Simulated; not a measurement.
Entries from a set of simulations; values are calculated unless marked as measured.

## TiC (model cell, started as wurtzite): from the cell to its phonons

The structure is hexagonal, space group P6_3/mmc (No. 194). Conventional cell: a = 3.583 Å, b = 3.583 Å, c = 4.250 Å, α = 90.00°, β = 90.00°, γ = 120.00°. Nearest to Ti lie 5 C at 2.07 to 2.12 Å. Nearest to C lie 5 Ti at 2.07 to 2.12 Å. Farther neighbours are not listed.

```xyz
4
Lattice="3.5825 0.0000 0.0000 -1.7913 3.1026 0.0000 0.0000 0.0000 4.2497" Properties=species:S:1:pos:R:3 pbc="T T T"
Ti    0.0000    2.0684   -0.2656
Ti    1.7913    1.0342    1.8593
C     0.0000    2.0684    1.8593
C     1.7913    1.0342    3.9841
```

- method: DFT PBEsol, scalar-relativistic, plane waves, PAW
- program: unnamed code
- settings of one run: cutoff 420 eV, 12×12×10 k-mesh, 3×3×2 q-mesh, Methfessel-Paxton occupations, smearing width 0.15 eV
- cost: 5 runs, 4.2 min in all on 4 threads of Arm Neoverse V2, shared host (the runs of this entry)
- notes: The structure was built from a prototype and need not be the compound’s stable phase. The program’s warnings: phonon interpolation lacks quadrupole term. The relaxed cell left the space group of the starting entry, even within 0.1 Å, so it may not be the phase that the entry, or a measurement on it, describes. With no gap, or one that is small against the smearing, the frequencies hang on the k mesh and the smearing, most of all near Kohn anomalies. The starting cell was built on a prototype and not taken from a measurement, so the phase need not exist. The q mesh stands for a supercell only 8.5 Å across, so branches between the solved wavevectors are rough. These are harmonic frequencies at zero temperature: anharmonic shifts, linewidths and thermal expansion are left out.
- space group after relaxation (within 0.01 Å): P6_3/mmc
- volume per atom: 11.8 Å³
- electronic character: no gap on this mesh
- highest optical mode at the zone centre (no LO-TO term): 613 cm⁻¹
- lowest optical zone-centre mode: 276 cm⁻¹
- lowest mode on the q mesh (acoustic modes at Γ apart): 80.9 cm⁻¹
- highest frequency on the path or at a solved wavevector: 708 cm⁻¹
- zero-point energy per atom: 82.0 meV
- heat capacity at 300 K: 17.2 J/(mol atoms K)
- vibrational entropy at 300 K: 13.4 J/(mol atoms K)
- Debye temperature (second moment): 880 K
- imaginary modes on the 3×3×2 q mesh: none

The structure is a minimum as far as tested: no mode is imaginary at the 6 irreducible wavevectors of the 3×3×2 mesh, and the softest away from the acoustic zeros lies at 81 cm⁻¹. The optical modes at Γ span 276 to 613 cm⁻¹.

[Logs are printed without paths, hosts, clocks, repeated set-up lines and the standing remarks that a program may print on its own settings, such as how far it seeks lower states.]

[Hosts, paths, dates, database ids (printed as entryN), source tags and the programs' standing remarks are cut or masked in the printed files.]
